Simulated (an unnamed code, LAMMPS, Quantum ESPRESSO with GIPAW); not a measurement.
# Reading the 27Al spectrum of a model hydrous aluminosilicate glass

The model is a hydrous aluminosilicate glass of 36 atoms, Si5Al6H4O21, relaxed by DFT. Its 27Al parameters were calculated by GIPAW (PBE, shifts against aqueous Al3+), field gradients by PAW.

Simulated spectrum: 27Al fast MAS, 23.5 T (260.9 MHz), central transition to second order, lines broadened by 2 ppm; rigid lattice, with dipolar and J couplings and satellite transitions left out.

δ (ppm), intensity and a bar:
```
     85.7       0.00 
     82.7       0.00 
     79.7       0.00 
     76.7       0.01 
     73.7       0.08 ##
     70.6       0.26 ########
     67.6       0.30 #########
     64.6       0.50 ###############
     61.6       0.89 ###########################
     58.6       0.89 ###########################
     56.8       1.00 ##############################
     55.5       0.95 #############################
     52.5       0.98 #############################
     49.5       0.67 ####################
     46.5       0.46 ##############
     43.5       0.40 ############
     40.5       0.47 ##############
     40.0       0.48 ##############
     37.4       0.42 #############
     34.4       0.47 ##############
     31.4       0.56 #################
     28.4       0.71 #####################
     25.4       0.38 ###########
     22.4       0.23 #######
     19.3       0.18 #####
     16.3       0.12 ####
     13.3       0.06 ##
     10.3       0.05 ##
      7.3       0.04 #
      4.2       0.04 #
      1.2       0.03 #
     -1.8       0.03 #
     -4.8       0.02 #
     -7.8       0.01 
    -10.8       0.00 
    -13.9       0.00 
    -16.9       0.00 
    -19.6       0.00
```

Well-separated maxima, weaker and overlapping ones left out (ppm: height): 56.8: 1.00, 52.5: 0.98, 40.0: 0.48, 28.4: 0.71.

```csv
line,δ_iso (ppm),span on the shift scale (ppm),|C_Q| (MHz),η_Q
1,75.7,127.5,16.84,0.63
2,72.9,79.0,11.32,0.96
3,72.5,111.3,13.43,0.93
4,66.6,26.3,10.36,0.17
5,65.4,139.7,17.26,0.86
6,40.7,116.4,10.23,0.86
```

Which structural unit stands behind each line?

In the model: Al[4]: lines 1, 2, 3, 4, 5; Al[5]: line 6. The classes stand apart in shift or in quadrupolar coupling.

```
atom  surroundings                                                   further  mean bond (Å)  bridge angle (°)  δ_iso (ppm)
 Al9         Al[4]                                           next 2 Al, 2 Si          1.771               128         75.7
Al11         Al[4]                  next 3 Al, 2 Si (an anion bridges three)          1.765               136         72.9
Al10         Al[4]                  next 3 Al, 2 Si (an anion bridges three)          1.774               130         72.5
 Al8         Al[4]                  next 2 Al, 3 Si (an anion bridges three)          1.780               130         66.6
 Al6         Al[4]  next 2 Al, 3 Si (an anion bridges three) (a shared edge)          1.777               136         65.4
 Al7         Al[5]  next 2 Al, 4 Si (an anion bridges three) (a shared edge)          1.864               129         40.7
```

Higher coordination shields Al: the mean shift drops by 30 ppm for each further neighbour, judged on single atoms in some classes. Over the 5 sites of class Al[4], δ_iso falls with the mean bond length, by 5.6 ppm for each 0.01 Å (correlation -0.75; few points, so a rough guide). A cell this small, quenched at 50 K/ps, samples local units but gives no reliable shares of them. Strain and the lack of motion tend to raise the couplings of tetrahedral and modifier sites above measured ones. The protons were placed by hand on the quenched network, so some sit on bridging oxygens, where a real glass might have hydrolysed the bridge. In tests on four oxide crystals this set-up gave field gradients 2 to 6 % above those of a second PAW code at oxygen, and 10 % below at Al in corundum. The k mesh (2×2×2, shifted) is coarse and was not converged for this cell. The reference line of 27Al has a scatter of 4.1 ppm.

Wall times in the study that this comes from, which may hold more runs than are used here (PBE, Al6Si5H4O21, 36 atoms, k-mesh 2×2×2), on shared hosts:

| program | run | cutoff | hardware | wall time |
| --- | --- | --- | --- | --- |
| unnamed code | SCF and fields at the nuclei | 420 eV | 8 threads of Arm Neoverse N1 | 12 s |

Each time is that of one step. Some steps read the files of earlier runs, which need not all be listed here.

[Logs are printed without paths, hosts, clocks, repeated set-up lines and the standing remarks that a program may print on its own settings, such as how far it seeks lower states.]

[Hosts, paths, dates, database ids (printed as entryN), source tags and the programs' standing remarks are cut or masked in the printed files.]

[Where a shifted k mesh is named, it is that of the shielding runs; field gradients and relaxations by the unnamed code can have run on the unshifted mesh.]

[This study's Quantum ESPRESSO runs used a patched development version (8.0dev).]
